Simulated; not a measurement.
**ZrO2 (111) on Pb(111): work function and capacitance**

How does ZrO2 (111) on Pb(111) act as a gate dielectric or work-function layer?

Main program and level: unnamed code; plane-wave DFT, PBE-D3(BJ), built-in PAW, in the first sound run; inputs show where later runs differ.

## Step 1: Set-up

The cell holds 4 atoms: 4 Pb. Its edges and angles: a = 3.585 Å, b = 3.585 Å, c = 26.411 Å, α = 90.0°, β = 90.0°, γ = 120.0°. Vacuum lies along c.

Coordinates:

```cif
data_structure
_symmetry_space_group_name_H-M 'P 1'
_symmetry_Int_Tables_number 1
_cell_length_a 3.5850
_cell_length_b 3.5850
_cell_length_c 26.4109
_cell_angle_alpha 90.000
_cell_angle_beta 90.000
_cell_angle_gamma 120.000
_cell_volume 293.97
loop_
_atom_site_label
_atom_site_type_symbol
_atom_site_fract_x
_atom_site_fract_y
_atom_site_fract_z
_atom_site_occupancy
Pb1 Pb 0.00000 0.00000 0.34077 1
Pb2 Pb 0.66667 0.33333 0.44692 1
Pb3 Pb 0.33333 0.66667 0.55308 1
Pb4 Pb 0.00000 0.00000 0.65923 1
```

## Step 2: The bare metal

The metal alone, strained to the film's lattice, gives the work function from which the change is counted. The dipole correction removes the false field that a one-sided slab makes across the periodic vacuum, so each face gets a flat vacuum level of its own.

The input, input.yaml:

```yaml
crystal:
  lattice:
    - [3.58503138, 0.0, 0.0]
    - [-1.79251569, 3.10472825, 0.0]
    - [0.0, 0.0, 26.4109222428]
  atoms:
    - { symbol: Pb, position: [0.0, 0.0, 0.3407681079] }
    - { symbol: Pb, position: [0.66666667, 0.33333333, 0.4469227026] }
    - { symbol: Pb, position: [0.33333333, 0.66666667, 0.5530772974] }
    - { symbol: Pb, position: [0.0, 0.0, 0.6592318921] }
kpoints:
  mp_grid: { grid: [12, 12, 1] }
hamiltonian:
  xc: pbe
  dispersion: d3bj
scf:
  occupations: { method: fermi_dirac, width: 0.1 }
  convergence: { dr2_threshold: 1.0e-09 }
efield:
  axis: 3
  dipole_correction: true
  ramp_position: 0.97
  ramp_width: 0.06
relax:
  f_tol: 0.005
  max_steps: 90
  constraints: [{ sites: [0, 1] }]
output:
  write_potential: true
  write_density: true
  volumetric_format: npy
```

Run with:

```bash
dft run input.yaml --threads 4 --pin off --max-ram 8192MiB --backend cpu --events-out ev --progress --plain --runs-dir out
```

Numbers of over 12 decimals in the logs are rounded to 6 here.

The program printed:

```text
Engine: dft, x86_64-unknown-linux-gnu
Pseudopotentials: kind: paw
Pseudopotential: Pb, paw, valence charge 14, recommended cutoff 420 eV (normal), Pb.paw
Functional definition: PBE
  parameter kappa = 0.804
  parameter beta = 0.066725
  exchange = pbe_x(kappa = kappa, mu = beta*pi^2/3)
  correlation = pbe_c(beta = beta)
Crystal: 4 atoms, lattice volume = 293.968 Å³
Basis set: ecut = 420 eV, 5615 PW (Γ), exchange–correlation on 48×48×360 points (8 copies of the dense FFT grid, shifted against one another)
Bands: 34, of which v1, the nominal top of the filled ones, is band 28 counted from 1 (27 counted from 0)
Symmetry: 6 space group operations
k-points: 19 of 144 (time reversal used)
Non-local potential: Pb, projectors of the file, l = 0: 2, l = 1: 2, l = 2: 2, l = 3: 2
PAW form: soft (Blöchl's): semilocal exchange-correlation on the pseudo side does not see the compensation charge
PAW one-centre angular grid: Pb, 590 points (default); XC on 64 Gauss nodes
Initial density: superposition of atomic densities (neutral atoms: chi_scale 0, normalization atom), corrected by the library's trained network
Initial wavefunctions: pseudopotential atomic-orbital guess
Functional: x = pbe(κ = 0.804, μ = 0.219515), c = pbe(β = 0.066725)
SCF iter   1: F=—  HF=-47626.556149 eV  |F-HF|=—  |Δ(HF+E_count)|=         —  Δρ=9.77e-4  dr2=9.37e-3  ethr=1.77e-3  p=0.000 e·Å  D=7.22e-14 V/Å  ΔV_dip=-0.00 eV  dr2_dipole=3.19e-7  V_vac-E_F(+/−)=3.73/3.73 eV  ⟨swp⟩=8.2  Hψ=3017  notcnv=0
efield: sawtooth ramp at fractional position 0.9700 (set: `efield.ramp_position`, or a place that a band, a saddle search or an elastic batch's reference lends), width 0.0600; the density the first Hamiltonian is built on has a dipole p = 0.000 e·Å; the dipole correction subtracts the counter field D = 7.22e-14 V/Å, which shifts the + side's vacuum level by -0.00 eV against the − side's; the planar-averaged density in the ramp window peaks in size at 1.3e-5 e/Å³
preconditioner: auto → LDOS  [metal: Δε(μ)=0.031 eV  Ē_g=15.732 eV  σ=0.100 eV  W_gap=0.08  n_scr=34 (ndim 8)  ℏωp=16.2 eV  f_vac=0.527  D(μ)=2.32/eV (n_scr^D=10)  β→1.0]
SCF iter   2: F=—  HF=-47626.556978 eV  |F-HF|=—  |Δ(HF+E_count)|=   8.29e-4  Δρ=4.59e-4  dr2=7.22e-4  ethr=1.67e-5  p=-0.000 e·Å  D=-9.20e-6 V/Å  ΔV_dip=0.00 eV  dr2_dipole=3.05e-7  V_vac-E_F(+/−)=3.83/3.83 eV  ⟨swp⟩=2.4  Hψ=1457  notcnv=0  defer=3
SCF iter   3: F=—  HF=-47626.557105 eV  |F-HF|=—  |Δ(HF+E_count)|=   1.26e-4  Δρ=3.24e-4  dr2=6.74e-4  ethr=1.29e-6  p=-0.000 e·Å  D=-4.22e-6 V/Å  ΔV_dip=0.00 eV  dr2_dipole=5.47e-10  V_vac-E_F(+/−)=3.85/3.85 eV  ⟨swp⟩=2.1  Hψ=1202  notcnv=0  defer=3
SCF iter   4: F=—  HF=-47626.556956 eV  |F-HF|=—  |Δ(HF+E_count)|=   1.49e-4  Δρ=4.48e-5  dr2=6.41e-6  ethr=1.20e-6  p=-0.000 e·Å  D=-2.95e-6 V/Å  ΔV_dip=0.00 eV  dr2_dipole=7.06e-10  V_vac-E_F(+/−)=3.85/3.85 eV  ⟨swp⟩=2.0  Hψ=1166  notcnv=0  defer=3
SCF iter   5: F=—  HF=-47626.556971 eV  |F-HF|=—  |Δ(HF+E_count)|=   1.46e-5  Δρ=1.51e-5  dr2=8.65e-7  ethr=1.14e-8  p=-0.000 e·Å  D=-8.60e-7 V/Å  ΔV_dip=0.00 eV  dr2_dipole=3.13e-11  V_vac-E_F(+/−)=3.86/3.86 eV  ⟨swp⟩=2.1  Hψ=1189  notcnv=0  defer=3
SCF iter   6: F=—  HF=-47626.557000 eV  |F-HF|=—  |Δ(HF+E_count)|=   2.89e-5  Δρ=3.46e-6  dr2=4.79e-8  ethr=1.55e-9  p=-0.000 e·Å  D=-2.63e-7 V/Å  ΔV_dip=0.00 eV  dr2_dipole=8.61e-12  V_vac-E_F(+/−)=3.86/3.86 eV  ⟨swp⟩=2.0  Hψ=1180  notcnv=0  defer=3
SCF iter   7: F=—  HF=-47626.557000 eV  |F-HF|=—  |Δ(HF+E_count)|=   3.18e-8  Δρ=9.67e-7  dr2=3.70e-9  ethr=8.56e-11  p=-0.000 e·Å  D=-7.01e-8 V/Å  ΔV_dip=0.00 eV  dr2_dipole=3.49e-13  V_vac-E_F(+/−)=3.86/3.86 eV  ⟨swp⟩=2.0  Hψ=1187  notcnv=0  defer=3
SCF iter   8: F=-47626.557000 eV  HF=-47626.557000 eV  |F-HF|=7.93e-10  |Δ(HF+E_count)|=   1.20e-8  Δρ=4.10e-7  dr2=6.59e-10  ethr=1.79e-12  p=-0.000 e·Å  D=-7.39e-9 V/Å  ΔV_dip=0.00 eV  dr2_dipole=2.53e-15  V_vac-E_F(+/−)=3.86/3.86 eV  ⟨swp⟩=8.6  Hψ=4100  notcnv=0
WARN: dispersion: an atom stands within reach of a switch of its C6 between two reference coordination numbers of its element: through that C6 alone, e_disp changes by 0.025 eV or more while the distances to its neighbours run over a stretch of 0.05 Å that contains this geometry (sites counted from 0 in the run's list of atoms or, in a supercell that it derives, in that cell's: here a list of 4) — site 0 (Pb): coordination number 3.707 (about 3.23 to 4.18 with every neighbour 0.05 Å farther or nearer), switch near 3.409 between the references 3.910 (weight 0.92) and 2.908 (weight 0.08), e_disp changing by some 0.03 eV; [rest of the remark cut]
SCF 1 converged in 8 iterations: F = -47626.557000 eV  dr2 = 6.59e-10
  greatest PAW one-centre occupation: 0.979 electrons in one spin orbital (limit 2), on the Pb atom at site 3 (counted from 0), in its partial waves of l = 2
relax step   1: F+E_penalty+E_count = -47626.55699960 eV  Δ(F+E_penalty+E_count) = +0.000e0 eV  max|allowed force component| = 1.148e-1 eV/Å  Δτ_max = 0.0000 Å  (8 SCF iters, accepted)
Initial density: handed on by an earlier stage of this run
Initial wavefunctions: those handed on with the density
iter 1 solved again at ethr=3.14e-6 eV; its pass at ethr=3.10e-3 eV (dr2=1.76e-3 eV) is discarded
SCF iter   1: F=—  HF=-47626.560164 eV  |F-HF|=—  |Δ(HF+E_count)|=         —  Δρ=2.97e-4  dr2=1.89e-3  ethr=3.14e-6  p=-0.000 e·Å  D=-8.52e-9 V/Å  ΔV_dip=0.00 eV  dr2_dipole=4.80e-4  V_vac-E_F(+/−)=3.85/3.85 eV  ⟨swp⟩=2.6  Hψ=2251  notcnv=0  defer=8
efield: sawtooth ramp at fractional position 0.9700 (set: `efield.ramp_position`, or a place that a band, a saddle search or an elastic batch's reference lends), width 0.0600; the density the first Hamiltonian is built on has a dipole p = -0.000 e·Å; the dipole correction subtracts the counter field D = -8.52e-9 V/Å, which shifts the + side's vacuum level by +0.00 eV against the − side's; the planar-averaged density in the ramp window peaks in size at 4.8e-7 e/Å³
preconditioner: auto → LDOS  [metal: Δε(μ)=0.088 eV  Ē_g=15.743 eV  σ=0.100 eV  W_gap=0.21  n_scr=34 (ndim 8)  ℏωp=16.2 eV  f_vac=0.527  D(μ)=2.28/eV (n_scr^D=8)  β→1.0]
SCF iter   2: F=—  HF=-47626.560030 eV  |F-HF|=—  |Δ(HF+E_count)|=   1.33e-4  Δρ=9.10e-5  dr2=5.63e-5  ethr=3.14e-6  p=-0.001 e·Å  D=-3.68e-4 V/Å  ΔV_dip=0.01 eV  dr2_dipole=9.00e-6  V_vac-E_F(+/−)=3.87/3.86 eV  ⟨swp⟩=1.2  Hψ=643  notcnv=0  defer=8
[...]
SCF iter   5: F=—  HF=-47626.560588 eV  |F-HF|=—  |Δ(HF+E_count)|=   2.69e-5  Δρ=3.86e-6  dr2=8.73e-8  ethr=5.41e-9  p=-0.001 e·Å  D=-7.30e-4 V/Å  ΔV_dip=0.02 eV  dr2_dipole=1.97e-8  V_vac-E_F(+/−)=3.89/3.87 eV  ⟨swp⟩=2.0  Hψ=1175  notcnv=0  defer=4
SCF iter   6: F=—  HF=-47626.560588 eV  |F-HF|=—  |Δ(HF+E_count)|=   5.43e-8  Δρ=1.37e-6  dr2=6.05e-9  ethr=1.56e-10  p=-0.001 e·Å  D=-7.28e-4 V/Å  ΔV_dip=0.02 eV  dr2_dipole=3.08e-10  V_vac-E_F(+/−)=3.89/3.87 eV  ⟨swp⟩=2.9  Hψ=1202  notcnv=0  defer=4
SCF iter   7: F=-47626.560588 eV  HF=-47626.560588 eV  |F-HF|=1.08e-9  |Δ(HF+E_count)|=   2.26e-9  Δρ=2.40e-7  dr2=4.59e-10  ethr=1.79e-12  p=-0.001 e·Å  D=-7.27e-4 V/Å  ΔV_dip=0.02 eV  dr2_dipole=2.51e-11  V_vac-E_F(+/−)=3.89/3.87 eV  ⟨swp⟩=8.6  Hψ=4119  notcnv=0
WARN: dispersion: an atom stands within reach of a switch of its C6 between two reference coordination numbers of its element: through that C6 alone, e_disp changes by 0.025 eV or more while the distances to its neighbours run over a stretch of 0.05 Å that contains this geometry (sites counted from 0 in the run's list of atoms or, in a supercell that it derives, in that cell's: here a list of 4) — site 0 (Pb): coordination number 3.707 (about 3.23 to 4.18 with every neighbour 0.05 Å farther or nearer), switch near 3.409 between the references 3.910 (weight 0.92) and 2.908 (weight 0.08), e_disp changing by some 0.03 eV. [rest of the remark cut]
SCF 3 converged in 7 iterations: F = -47626.560588 eV  dr2 = 4.59e-10
relax step   3: F+E_penalty+E_count = -47626.56058836 eV  Δ(F+E_penalty+E_count) = -5.256e-4 eV  max|allowed force component| = 3.998e-2 eV/Å  Δτ_max = 0.0420 Å  (7 SCF iters, accepted)
[...]
relax step   4: F+E_penalty+E_count = -47626.56101113 eV  Δ(F+E_penalty+E_count) = -4.228e-4 eV  max|allowed force component| = 1.052e-2 eV/Å  Δτ_max = 0.0211 Å  (7 SCF iters, accepted)
SCF iter   1: F=—  HF=-47626.561005 eV  |F-HF|=—  |Δ(HF+E_count)|=         —  Δρ=4.99e-5  dr2=5.76e-5  ethr=8.61e-7  p=-0.001 e·Å  D=-4.74e-4 V/Å  ΔV_dip=0.01 eV  dr2_dipole=1.65e-5  V_vac-E_F(+/−)=3.88/3.86 eV  ⟨swp⟩=4.1  Hψ=1665  notcnv=0  defer=8
efield: sawtooth ramp at fractional position 0.9700 (set: `efield.ramp_position`, or a place that a band, a saddle search or an elastic batch's reference lends), width 0.0600; the density the first Hamiltonian is built on has a dipole p = -0.001 e·Å; the dipole correction subtracts the counter field D = -4.74e-4 V/Å, which shifts the + side's vacuum level by +0.01 eV against the − side's; the planar-averaged density in the ramp window peaks in size at 5.8e-7 e/Å³
preconditioner: auto → LDOS  [metal: Δε(μ)=0.091 eV  Ē_g=15.749 eV  σ=0.100 eV  W_gap=0.22  n_scr=34 (ndim 8)  ℏωp=16.2 eV  f_vac=0.528  D(μ)=2.25/eV (n_scr^D=8)  β→1.0]
SCF iter   2: F=—  HF=-47626.561005 eV  |F-HF|=—  |Δ(HF+E_count)|=   5.91e-7  Δρ=1.50e-5  dr2=1.42e-6  ethr=1.03e-7  p=-0.001 e·Å  D=-5.41e-4 V/Å  ΔV_dip=0.01 eV  dr2_dipole=2.78e-7  V_vac-E_F(+/−)=3.88/3.86 eV  ⟨swp⟩=1.0  Hψ=798  notcnv=0  defer=8
SCF iter   3: F=—  HF=-47626.561033 eV  |F-HF|=—  |Δ(HF+E_count)|=   2.86e-5  Δρ=1.01e-5  dr2=4.69e-7  ethr=2.53e-9  p=-0.001 e·Å  D=-5.30e-4 V/Å  ΔV_dip=0.01 eV  dr2_dipole=9.45e-8  V_vac-E_F(+/−)=3.88/3.86 eV  ⟨swp⟩=2.1  Hψ=1185  notcnv=0  defer=8
SCF iter   4: F=—  HF=-47626.561033 eV  |F-HF|=—  |Δ(HF+E_count)|=   6.03e-8  Δρ=1.79e-6  dr2=1.35e-8  ethr=8.37e-10  p=-0.001 e·Å  D=-5.22e-4 V/Å  ΔV_dip=0.01 eV  dr2_dipole=5.80e-11  V_vac-E_F(+/−)=3.88/3.86 eV  ⟨swp⟩=2.1  Hψ=1155  notcnv=0  defer=8
SCF iter   5: F=—  HF=-47626.561033 eV  |F-HF|=—  |Δ(HF+E_count)|=   6.83e-9  Δρ=6.95e-7  dr2=1.82e-9  ethr=1.79e-12  p=-0.001 e·Å  D=-5.22e-4 V/Å  ΔV_dip=0.01 eV  dr2_dipole=1.63e-10  V_vac-E_F(+/−)=3.88/3.86 eV  ⟨swp⟩=8.9  Hψ=4224  notcnv=0
SCF iter   6: F=-47626.561033 eV  HF=-47626.561033 eV  |F-HF|=1.24e-10  |Δ(HF+E_count)|=   1.32e-9  Δρ=1.98e-7  dr2=2.90e-10  ethr=1.79e-12  p=-0.001 e·Å  D=-5.22e-4 V/Å  ΔV_dip=0.01 eV  dr2_dipole=7.06e-11  V_vac-E_F(+/−)=3.88/3.86 eV  ⟨swp⟩=7.9  Hψ=3934  notcnv=0
WARN: dispersion: an atom stands within reach of a switch of its C6 between two reference coordination numbers of its element: through that C6 alone, e_disp changes by 0.025 eV or more while the distances to its neighbours run over a stretch of 0.05 Å that contains this geometry (sites counted from 0 in the run's list of atoms or, in a supercell that it derives, in that cell's: here a list of 4) — site 0 (Pb): coordination number 3.707 (about 3.23 to 4.18 with every neighbour 0.05 Å farther or nearer), switch near 3.409 between the references 3.910 (weight 0.92) and 2.908 (weight 0.08), e_disp changing by some 0.03 eV. [rest of the remark cut]
SCF 5 converged in 6 iterations: F = -47626.561033 eV  dr2 = 2.90e-10
relax step   5: F+E_penalty+E_count = -47626.56103331 eV  Δ(F+E_penalty+E_count) = -2.218e-5 eV  max|allowed force component| = 2.799e-3 eV/Å  Δτ_max = 0.0060 Å  (6 SCF iters, accepted)
NSCF: frozen V_eff on 19 k-points
the band table was solved once a step of the walk had ended and its energy, with any forces and stress, was formed, with the checks that follow a solve (3108 applications of the Hamiltonian). They found nothing against the state; the energy, forces and stress were not computed again (output.eigenvalues in the input reference)
SCF converged after 6 iterations
Free energy (F): -47626.561033 eV
Harris-Foulkes:  -47626.561033 eV  (|F-HF|=1.24e-10)
Internal energy: -47626.488424 eV  (E = F + TS)
E sigma→0 (E₀):  -47626.524729 eV
Entropy (-TS):   -0.072609 eV (-18.152 meV/atom)
Fermi energy:    2.244144 eV
Dipole field:    D = -0.000512 V/Å  (p = -0.000832 e·Å, saw-weighted, corrected)
Work function:   Φ+ = 3.8776 eV   Φ− = 3.8641 eV
Levels:          The Fermi level and band energies are counted from a zero that moves with the ramp; work functions are not
--- Per-component energies (eV) ---
  E_band       = -629.555221
  E_kinetic    = 1152.577782
  E_local      = -42557.404079  (includes V_loc(G=0)·N_el)
  E_nonlocal   = 1397.980066
  E_hartree    = 20621.520742
  E_xc         = -881.352485
  E_vxc        = -527.504101  (∫ρ·V_xc dr)
  E_paw        = -41621.784740  (= ΣΔE_a)
  E_vpaw       = -1338.245918  (= ΣTr[D̂ρ^β])
  E_aug_tail   = 0.000196  (compensation charges beyond the density's cutoff)
  E_efield     = 0.000000  (sawtooth field / dipole correction)
  E_vefield    = 0.000255  (∫n·V_field dr)
  E_ewald      = 14263.204851
  E_disp       = -1.230757  (pairwise vdW)
  E_smearing   = -0.072609  (= −TS)
  E_closure    = 0.000000  (closes the sum)
  Σ components = -47626.561033   (vs F -47626.561033, Δ=0.00e0)
--- Forces (eV/Å), atoms counted from 1 ---
  atom   1  Pb     0.00000000     0.00000000     0.05920034
  atom   2  Pb     0.00000000    -0.00000000    -0.05616459
  atom   3  Pb    -0.00000000     0.00000000    -0.00279855
  atom   4  Pb     0.00000000    -0.00000000    -0.00023518
  max |Σ_I F_I| component: 2.02e-6 eV/Å
--- Band table (eV; the first three rows and the last of 19) ---
  k-point 0: bands = [... 24 lower, -0.8902, 1.0515, 3.5595, 5.4040, 5.9131, 6.8473, 6.9016, 7.4569, ... 2 higher]
  k-point 1: bands = [... 24 lower, -0.7675, 1.1471, 3.6073, 5.4662, 5.9874, 6.2581, 6.6640, 6.9221, ... 2 higher]
  k-point 2: bands = [... 24 lower, -0.4095, 1.4010, 3.4794, 4.3884, 4.7353, 5.5453, 5.9230, 6.2023, ... 2 higher]
  k-point 18: bands = [... 24 lower, -0.0217, 0.0086, 0.1517, 0.9218, 0.9220, 1.4178, 2.1323, 2.1579, ... 2 higher]
--- Relaxed structure (5 steps of the walk, 5 accepted, 0 SCFs on fresh bases) ---
  F+E_penalty+E_count = -47626.56103331 eV   max|allowed force component| = 2.799e-3 eV/Å
  atoms:
    - { symbol: Pb, position: [0.0, 0.0, 0.3407681079] }
    - { symbol: Pb, position: [0.666667, 0.333333, 0.446923] }
    - { symbol: Pb, position: [0.333333, 0.666667, 0.555121] }
    - { symbol: Pb, position: [-6.6105212486653995e-19, 0, 0.658532] }
```

Wall time 70 s (4 threads of Intel Xeon at 2.50GHz (Skylake/Cascade Lake), shared host); peak memory 0.67 GiB.

Step by step:

| step | energy less that of the first step (eV) | largest force component (eV/Å) |
| --- | --- | --- |
| 1 | 0.0000 | 0.1148 |
| 2 | -0.0031 | 0.0558 |
| 3 | -0.0036 | 0.0400 |
| 4 | -0.0040 | 0.0105 |
| 5 | -0.0040 | 0.0028 |

The run keeps the 6 symmetry operations that it works with, so distortions that break them were not tested.

The atoms that moved most (Å):

| atom | dx | dy | dz | length |
| --- | --- | --- | --- | --- |
| Pb3 | 0.000 | 0.000 | 0.054 | 0.054 |
| Pb4 | 0.000 | 0.000 | -0.018 | 0.018 |

The relaxed structure:

```xyz
4
Lattice="3.5850 0.0000 0.0000 -1.7925 3.1047 0.0000 0.0000 0.0000 26.4109" Properties=species:S:1:pos:R:3
Pb    0.0000    0.0000    9.0000
Pb    1.7925    1.0349   11.8036
Pb    0.0000    2.0698   14.6613
Pb    0.0000    0.0000   17.3924
```

Numbers from this step:

- energy at zero smearing: -47626.5247 eV
- work function, upper face: 3.878 eV
- dipole along the normal: -8.32e-4 e·Å

Running mean over 2.804 and then 2.927 Å of the planar mean; the ramp of the sawtooth is left out. The electron's electrostatic potential energy less the Fermi level by z:

| z (Å) | electron's electrostatic potential energy less the Fermi level (eV) |
| --- | --- |
| 4 | 3.86 |
| 5 | 3.80 |
| 6 | 3.20 |
| 7 | 1.02 |
| 8 | -1.93 |
| 9 | -4.32 |
| 10 | -5.13 |
| 11 | -5.18 |
| 12 | -5.12 |
| 13 | -5.07 |
| 14 | -5.12 |
| 15 | -5.32 |
| 16 | -5.39 |
| 17 | -4.99 |
| 18 | -3.05 |
| 19 | -0.112 |
| 20 | 2.55 |
| 21 | 3.72 |
| 22 | 3.86 |
| 23 | 3.88 |

The relaxation took 5 steps and lowered the energy by 0.0040 eV; the largest force on the free atoms ends at 0.0028 eV/Å.

The work function of the upper face is 3.88 eV.

[end of part 1 of 6]

[Logs are printed without paths, hosts, clocks, repeated set-up lines and the standing remarks that a program may print on its own settings, such as how far it seeks lower states.]

[Hosts, paths, dates, database ids (printed as entryN), source tags and the programs' standing remarks are cut or masked in the printed files.]

[Maps of the electrostatic potential energy from the program leave out the sawtooth potential of an applied field or a dipole correction, so their vacuum need not be flat; planar profiles and work functions include it.]
